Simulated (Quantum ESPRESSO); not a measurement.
# Tuning the work function of Rh(111), part 2 of 8

Aim: how a monolayer of each of several elements shifts the work function of Rh(111).

Quantum ESPRESSO 7.5; plane-wave DFT, PBE, GBRV ultrasoft pseudopotentials.

So far. Step 2 (Relaxing the ions, clean face, with nosym = False): The message: “checkallsym (1): some of the original symmetry operations not satisfied”. The slab starts symmetric, and holding atoms on one side alone breaks that symmetry at the first step; without symmetry the check falls away, at the price of more k points. Step 3 (Relaxing the ions, clean face):  On the free atoms the largest force ends at 0.022 eV/Å.

### 4. Self-consistent run, clean face

Open boundaries by another road: assume_isolated = 'esm' with bc1, the slab centred on z = 0.

File clean.esm.in:

```
&control
  prefix = 'clean.esm'
  outdir = './out'
  pseudo_dir = './pseudo'
  calculation = 'scf'
  tprnfor = .true.
/
&system
  ibrav = 0
  nat = 5
  ntyp = 1
  ecutwfc = 40
  ecutrho = 200
  occupations = 'smearing'
  smearing = 'mv'
  degauss = 0.02
  assume_isolated = 'esm'
  esm_bc = 'bc1'
/
&electrons
  conv_thr = 1e-07
  mixing_beta = 0.4
  electron_maxstep = 120
  mixing_mode = 'local-TF'
/
ATOMIC_SPECIES
  Rh  102.9055  rh_pbe_v1.4.uspp.F.UPF
CELL_PARAMETERS angstrom
  2.68700576850888 0.00000000000000 0.00000000000000
  1.34350288425444 2.32701525564402 0.00000000000000
  0.00000000000000 0.00000000000000 24.77572409168231
ATOMIC_POSITIONS crystal
  Rh  0.666666666700 0.666666666700 -0.177389972950
  Rh  0.000000000000 0.000000000000 -0.088838332050
  Rh  0.333333333300 0.333333333300 -0.000286691150
  Rh  0.666666679300 0.666666665800 0.089301477550
  Rh  -0.000000065100 0.000000051000 0.177389972950
K_POINTS automatic
  12 12 1 0 0 0
```

Launch:

```
$ OMP_NUM_THREADS=1 mpirun -n 4 pw.x -nk 4 -in clean.esm.in > clean.esm.out
```

The log of the run:

```text
[banner, memory and clock lines left out]
Program PWSCF v.7.5 starts
[citation notice left out]

[...]
Message from routine setup:
[...]
bravais-lattice index     =            0
     lattice parameter (alat)  =       5.0777  a.u.
     unit-cell volume          =    1045.4200 (a.u.)^3
     number of atoms/cell      =            5
     number of atomic types    =            1
     number of electrons       =        75.00
     number of Kohn-Sham states=           46
     kinetic-energy cutoff     =      40.0000  Ry
     charge density cutoff     =     200.0000  Ry
     scf convergence threshold =      1.0E-07
     mixing beta               =       0.4000
     number of iterations used =            8  local-TF  mixing
     Exchange-correlation=  SLA  PW   PBX  PBC
                           (   1   4   3   4   0   0   0)

     Effective Screening Medium Method
     Boundary Conditions: Vacuum-Slab-Vacuum
     total charge in unit cell        =   0.0000
     grid points for fit at edges     =        4

[...]
PseudoPot. # 1 for Rh read from file:
     ./pseudo/rh_pbe_v1.4.uspp.F.UPF
     Pseudo is Ultrasoft + core correction, Zval = 15.0
     Generated by new atomic code, or converted to UPF format
     Using radial grid of  969 points,  7 beta functions with:
                l(1) =   0
                l(2) =   0
                l(3) =   1
                l(4) =   1
                l(5) =   2
                l(6) =   2
                l(7) =   2
     Q(r) pseudized with  8 coefficients,  rinner =    1.200   1.200   1.200
                                                       1.200   1.200

     atomic species   valence    mass     pseudopotential
     Rh               15.00   102.90550     Rh( 1.00)

      6 Sym. Ops. (no inversion) found

[...]
number of k points=    19  Marzari-Vanderbilt smearing, width (Ry)=  0.0200
[...]
Dense  grid:    50119 G-vectors     FFT dimensions: (  24,  24, 216)

     Smooth grid:    35679 G-vectors     FFT dimensions: (  24,  24, 192)

     Initial potential from superposition of free atoms

     starting charge      72.4995, renormalised to      75.0000

     negative rho (up, down):  2.977E-01 0.000E+00
     Starting wfcs are   60 randomized atomic wfcs

     per-process dynamical memory:    53.0 Mb

     Self-consistent Calculation

     iteration #  1     ecut=    40.00 Ry     beta= 0.40
     Davidson diagonalization with overlap
     ethr =  1.00E-02,  avg # of iterations =  1.9

     negative rho (up, down):  3.024E-01 0.000E+00

     total energy              =    -855.88653711 Ry
     estimated scf accuracy    <       2.40364661 Ry

     iteration #  2     ecut=    40.00 Ry     beta= 0.40
[...]
negative rho (up, down):  3.127E-01 0.000E+00

[...]
total energy              =    -855.72896833 Ry
     estimated scf accuracy    <       0.90968825 Ry

     iteration #  3     ecut=    40.00 Ry     beta= 0.40
[...]
negative rho (up, down):  3.206E-01 0.000E+00

[...]
total energy              =    -855.70854166 Ry
     estimated scf accuracy    <       0.27993425 Ry

     iteration #  4     ecut=    40.00 Ry     beta= 0.40
[...]
negative rho (up, down):  3.195E-01 0.000E+00

[...]
total energy              =    -855.84540352 Ry
     estimated scf accuracy    <       0.06457520 Ry

     iteration #  5     ecut=    40.00 Ry     beta= 0.40
[...]
c_bands:  1 eigenvalues not converged
[...]
negative rho (up, down):  3.197E-01 0.000E+00

[...]
total energy              =    -855.87592070 Ry
     estimated scf accuracy    <       0.00561309 Ry

     iteration #  6     ecut=    40.00 Ry     beta= 0.40
[...]
c_bands:  1 eigenvalues not converged
     c_bands:  1 eigenvalues not converged
[...]
negative rho (up, down):  3.196E-01 0.000E+00

[...]
total energy              =    -855.87778123 Ry
     estimated scf accuracy    <       0.01290239 Ry

[...]
iteration # 28     ecut=    40.00 Ry     beta= 0.40
[...]
negative rho (up, down):  3.038E-01 0.000E+00

[...]
total energy              =    -855.88644524 Ry
     estimated scf accuracy    <       0.00000396 Ry

     iteration # 29     ecut=    40.00 Ry     beta= 0.40
[...]
negative rho (up, down):  3.037E-01 0.000E+00

[...]
total energy              =    -855.88650481 Ry
     estimated scf accuracy    <       0.00000290 Ry

     iteration # 30     ecut=    40.00 Ry     beta= 0.40
[...]
negative rho (up, down):  3.038E-01 0.000E+00

[...]
total energy              =    -855.88647555 Ry
     estimated scf accuracy    <       0.00000020 Ry

     iteration # 31     ecut=    40.00 Ry     beta= 0.40
[...]
negative rho (up, down):  3.037E-01 0.000E+00

[...]
End of self-consistent calculation

          k = 0.0000 0.0000 0.0000 (  4451 PWs)   bands (ev):

   -52.2024 -51.9806 -51.7232 -51.6401 -51.6401 -51.6160 -51.6160 -51.5624
   -51.5624 -51.3027 -51.2853 -51.2310 -51.2310 -51.2184 -51.2184 -12.7742
   -11.8924 -11.2265 -10.8750 -10.8289  -8.3746  -8.2843  -8.2102  -8.2102
    -8.0752  -8.0752  -7.9973  -7.9973  -7.8431  -7.6195  -7.6195  -7.5721
    -7.5721  -6.6159  -6.1668  -6.1668  -6.0497  -6.0497  -5.6062  -5.6062
    -5.0039  -5.0039  -4.8155  -4.6734  -4.6734  -4.1690

          k = 0.0000 0.0962 0.0000 (  4411 PWs)   bands (ev):

   -52.1898 -51.9769 -51.7381 -51.6754 -51.6510 -51.6423 -51.6254 -51.6006
   -51.5698 -51.2998 -51.2838 -51.2670 -51.2546 -51.2399 -51.2273 -12.5319
   -11.6590 -11.0152 -10.6493 -10.6144  -8.5665  -8.4942  -8.3619  -8.1111
    -8.0406  -8.0354  -7.9490  -7.9225  -7.8172  -7.6784  -7.5893  -7.4710
    -7.3972  -7.0799  -6.3645  -6.3465  -6.0049  -6.0046  -5.8335  -5.6261
    -5.5980  -4.9980  -4.9528  -4.6588  -3.7625  -2.9459

[...]
the Fermi energy is    -5.1694 ev

!    total energy              =    -855.88646989 Ry
     estimated scf accuracy    <       0.00000003 Ry
     smearing contrib. (-TS)   =       0.00048641 Ry
     internal energy E=F+TS    =    -855.88695631 Ry

     The total energy is F=E-TS. E is the sum of the following terms:
     one-electron contribution =   21520.34087175 Ry
     hartree contribution      =  -10764.69167572 Ry
     xc contribution           =    -149.60707892 Ry
     ewald contribution        =  -11461.92907342 Ry

     convergence has been achieved in  31 iterations

     negative rho (up, down):  3.037E-01 0.000E+00

     Forces acting on atoms (cartesian axes, Ry/au):

     atom    1 type  1   force =     0.00000000    0.00000000    0.00164825
     atom    2 type  1   force =    -0.00000000   -0.00000000   -0.00760603
     atom    3 type  1   force =     0.00000000    0.00000000    0.00568647
     atom    4 type  1   force =     0.00000000    0.00000000   -0.00059876
     atom    5 type  1   force =    -0.00000000   -0.00000000    0.00085100

     Total force =     0.009695     Total SCF correction =     0.001590
     SCF correction compared to forces is large: reduce conv_thr to get better values

[...]
```

It took 99 s on 4 MPI ranks of Arm Neoverse V1, shared host; peak memory 0.59 GiB; 6.6 min of CPU time.

This step gave:

```
free energy                                                    : -11644.9287 eV
Fermi energy                                                   : -5.169 eV
vacuum line at the lower end of the cell, over the Fermi level : 5.167 eV
vacuum line at the upper end of the cell, over the Fermi level : 5.172 eV
```

The potential energy, planar mean oscillates, so the rows of the table below give means over windows of 2.18 Å about each position, cut where the curve ends. Its maxima inside the range that stand out by 2 % of the span (Å: eV): -3.3: -0.604, -1.1: -0.873, 1.1: -0.639, 3.3: -0.704. Its minima: -4.4: -18.9, -2.2: -19.2, 0.0: -19.2, 2.2: -19.1, 4.4: -18.9.

Electrostatic potential energy of an electron; zero at the Fermi level. Table of potential energy, planar mean by z; means over each step:

z (Å), potential energy, planar mean (eV) and a bar from the least value:
```
   -11.30        5.2 ##############################
    -9.12        5.2 ##############################
    -6.94        4.9 ##############################
    -4.76       -8.7 ###
    -2.58       -9.9 
    -0.40      -10.0 
     1.78       -9.9 
     3.96       -9.8 
     6.14        3.2 ##########################
     8.32        5.2 ##############################
    10.50        5.2 ##############################
```

The vacuum levels are read from the outermost 0.7 Å of the cell on either side.

The run needed 31 iterations to bring the estimated error under 1e-07 Ry; the largest force on any atom, held or free, is 0.20 eV/Å.

Inside the slab this potential holds the local part of the pseudopotentials, which can be repulsive at the nuclei; only its value in the vacuum has a meaning of its own.

### 5. Projected density of states, clean face

projwfc.x splits the states by atom and orbital; the spilling says how much the atomic basis misses.

File clean.pdos.in:

```
&projwfc
  prefix = 'clean.esm'
  outdir = './out'
  filpdos = 'clean.pdos'
  Emin = -13.169
  Emax = -1.169
  DeltaE = 0.1
  ngauss = 0
  degauss = 0.01
/
```

Launch:

```
$ OMP_NUM_THREADS=1 mpirun -n 4 projwfc.x -in clean.pdos.in > clean.pdos.out
```

The log of the run:

```text
[banner, memory and clock lines left out]
Program PROJWFC v.7.5 starts

          URL

     ./out/clean.esm.save/

     IMPORTANT: XC functional enforced from input :
     Exchange-correlation= PBE
                           (   1   4   3   4   0   0   0)
     Any further DFT definition will be discarded
     Please, verify this is what you really want

     negative rho (up, down):  3.037E-01 0.000E+00

     Gaussian broadening (read from input): ngauss,degauss=   0    0.010000

     Calling projwave ....
     one sub-group per band group will be used

     linear algebra parallelized on   4 procs

  Problem Sizes
  natomwfc =           60
  nx       =           30
  nbnd     =           46
  nkstot   =           19
  npwx     =         1163
  nkb      =          115

     Atomic states used for projection
     (read from pseudopotential files):

     state #   1: atom   1 (Rh ), wfc  1 (l=1 m= 1)
     state #   2: atom   1 (Rh ), wfc  1 (l=1 m= 2)
     state #   3: atom   1 (Rh ), wfc  1 (l=1 m= 3)
     state #   4: atom   1 (Rh ), wfc  2 (l=2 m= 1)
     state #   5: atom   1 (Rh ), wfc  2 (l=2 m= 2)
     state #   6: atom   1 (Rh ), wfc  2 (l=2 m= 3)
     state #   7: atom   1 (Rh ), wfc  2 (l=2 m= 4)
     state #   8: atom   1 (Rh ), wfc  2 (l=2 m= 5)
     state #   9: atom   1 (Rh ), wfc  3 (l=0 m= 1)
     state #  10: atom   1 (Rh ), wfc  4 (l=1 m= 1)
     state #  11: atom   1 (Rh ), wfc  4 (l=1 m= 2)
     state #  12: atom   1 (Rh ), wfc  4 (l=1 m= 3)
     state #  13: atom   2 (Rh ), wfc  1 (l=1 m= 1)
     state #  14: atom   2 (Rh ), wfc  1 (l=1 m= 2)
     state #  15: atom   2 (Rh ), wfc  1 (l=1 m= 3)
     state #  16: atom   2 (Rh ), wfc  2 (l=2 m= 1)
     state #  17: atom   2 (Rh ), wfc  2 (l=2 m= 2)
     state #  18: atom   2 (Rh ), wfc  2 (l=2 m= 3)
     state #  19: atom   2 (Rh ), wfc  2 (l=2 m= 4)
     state #  20: atom   2 (Rh ), wfc  2 (l=2 m= 5)
     state #  21: atom   2 (Rh ), wfc  3 (l=0 m= 1)
     state #  22: atom   2 (Rh ), wfc  4 (l=1 m= 1)
     state #  23: atom   2 (Rh ), wfc  4 (l=1 m= 2)
     state #  24: atom   2 (Rh ), wfc  4 (l=1 m= 3)
     state #  25: atom   3 (Rh ), wfc  1 (l=1 m= 1)
     state #  26: atom   3 (Rh ), wfc  1 (l=1 m= 2)
     state #  27: atom   3 (Rh ), wfc  1 (l=1 m= 3)
     state #  28: atom   3 (Rh ), wfc  2 (l=2 m= 1)
     state #  29: atom   3 (Rh ), wfc  2 (l=2 m= 2)
     state #  30: atom   3 (Rh ), wfc  2 (l=2 m= 3)
     state #  31: atom   3 (Rh ), wfc  2 (l=2 m= 4)
     state #  32: atom   3 (Rh ), wfc  2 (l=2 m= 5)
     state #  33: atom   3 (Rh ), wfc  3 (l=0 m= 1)
     state #  34: atom   3 (Rh ), wfc  4 (l=1 m= 1)
     state #  35: atom   3 (Rh ), wfc  4 (l=1 m= 2)
     state #  36: atom   3 (Rh ), wfc  4 (l=1 m= 3)
     state #  37: atom   4 (Rh ), wfc  1 (l=1 m= 1)
     state #  38: atom   4 (Rh ), wfc  1 (l=1 m= 2)
     state #  39: atom   4 (Rh ), wfc  1 (l=1 m= 3)
     state #  40: atom   4 (Rh ), wfc  2 (l=2 m= 1)
     state #  41: atom   4 (Rh ), wfc  2 (l=2 m= 2)
     state #  42: atom   4 (Rh ), wfc  2 (l=2 m= 3)
     state #  43: atom   4 (Rh ), wfc  2 (l=2 m= 4)
     state #  44: atom   4 (Rh ), wfc  2 (l=2 m= 5)
     state #  45: atom   4 (Rh ), wfc  3 (l=0 m= 1)
     state #  46: atom   4 (Rh ), wfc  4 (l=1 m= 1)
     state #  47: atom   4 (Rh ), wfc  4 (l=1 m= 2)
     state #  48: atom   4 (Rh ), wfc  4 (l=1 m= 3)
     state #  49: atom   5 (Rh ), wfc  1 (l=1 m= 1)
     state #  50: atom   5 (Rh ), wfc  1 (l=1 m= 2)
     state #  51: atom   5 (Rh ), wfc  1 (l=1 m= 3)
     state #  52: atom   5 (Rh ), wfc  2 (l=2 m= 1)
     state #  53: atom   5 (Rh ), wfc  2 (l=2 m= 2)
     state #  54: atom   5 (Rh ), wfc  2 (l=2 m= 3)
     state #  55: atom   5 (Rh ), wfc  2 (l=2 m= 4)
     state #  56: atom   5 (Rh ), wfc  2 (l=2 m= 5)
     state #  57: atom   5 (Rh ), wfc  3 (l=0 m= 1)
     state #  58: atom   5 (Rh ), wfc  4 (l=1 m= 1)
     state #  59: atom   5 (Rh ), wfc  4 (l=1 m= 2)
     state #  60: atom   5 (Rh ), wfc  4 (l=1 m= 3)

[... projections of each state ...]
Lowdin Charges:

     Atom #   1: total charge =  14.9759, s =  0.3373,
     Atom #   1: total charge =  14.9759, p =  6.7791, pz=  2.1826, px=  2.2983, py=  2.2983,
     Atom #   1: total charge =  14.9759, d =  7.8595, dz2=  1.5504, dxz=  1.6511, dyz=  1.6511, dx2-y2=  1.5035, dxy=  1.5035,
     Atom #   2: total charge =  14.9977, s =  0.2854,
     Atom #   2: total charge =  14.9977, p =  6.9335, pz=  2.3174, px=  2.3080, py=  2.3080,
     Atom #   2: total charge =  14.9977, d =  7.7788, dz2=  1.5249, dxz=  1.5758, dyz=  1.5758, dx2-y2=  1.5512, dxy=  1.5512,
     Atom #   3: total charge =  14.9827, s =  0.2828,
     Atom #   3: total charge =  14.9827, p =  6.9105, pz=  2.3073, px=  2.3016, py=  2.3016,
     Atom #   3: total charge =  14.9827, d =  7.7894, dz2=  1.4760, dxz=  1.6008, dyz=  1.6008, dx2-y2=  1.5559, dxy=  1.5559,
     Atom #   4: total charge =  14.9990, s =  0.2858,
     Atom #   4: total charge =  14.9990, p =  6.9331, pz=  2.3167, px=  2.3082, py=  2.3082,
     Atom #   4: total charge =  14.9990, d =  7.7801, dz2=  1.5255, dxz=  1.5783, dyz=  1.5783, dx2-y2=  1.5490, dxy=  1.5490,
     Atom #   5: total charge =  14.9751, s =  0.3369,
     Atom #   5: total charge =  14.9751, p =  6.7809, pz=  2.1834, px=  2.2988, py=  2.2988,
     Atom #   5: total charge =  14.9751, d =  7.8573, dz2=  1.5507, dxz=  1.6479, dyz=  1.6479, dx2-y2=  1.5054, dxy=  1.5054,
     Spilling Parameter:   0.0009

Note: The following floating-point exceptions are signalling: IEEE_DIVIDE_BY_ZERO IEEE_UNDERFLOW_FLAG
Note: The following floating-point exceptions are signalling: IEEE_DIVIDE_BY_ZERO IEEE_UNDERFLOW_FLAG
Note: The following floating-point exceptions are signalling: IEEE_DIVIDE_BY_ZERO IEEE_UNDERFLOW_FLAG
Note: The following floating-point exceptions are signalling: IEEE_DIVIDE_BY_ZERO IEEE_UNDERFLOW_FLAG
```

Run time: 1.4 s. Hardware: 4 MPI ranks; peak memory 0.09 GiB; 5.4 s of CPU time.

This step gave:

| Quantity | Value |
| --- | --- |
| spilling of the projection | 9.00e-4 |

Projected DOS an atom over height of the atomic layer and energy from the Fermi level. Columns are the atomic layers from the bottom up.

Ten even steps from '_' (0.00 states/eV) to '@' (2.31 states/eV), each cell a mean:
```
==++++++==
%%%%%%%%%%
%%++==++%%
##**==**##
%%++++++%%
##==%%==##
##++==++##
@@++++**@@
@@%%@@%%@@
##%%##%%##
++++**++++
++++**++++
==++==++==
**##==%%**
++%%##%%++
::%%%%##::
__==++--..
__....____
__________
__________
__________
__________
```
Columns: height of the atomic layer (Å) from -4.39 to 4.39; rows upwards: energy from the Fermi level (eV) from -8.00 to 0.900.

The atomic orbitals miss 0.1 % of the occupied states; for empty states the projections can miss much more.

(Part 2 of 8 ends here.)

[Logs are printed without paths, hosts, clocks, repeated set-up lines and the standing remarks that a program may print on its own settings, such as how far it seeks lower states.]

[Hosts, paths, dates, database ids (printed as entryN), source tags and the programs' standing remarks are cut or masked in the printed files.]

[Maps of the electrostatic potential energy from the unnamed code leave out the sawtooth potential of an applied field or a dipole correction, so their vacuum need not be flat; planar profiles and work functions include it.]
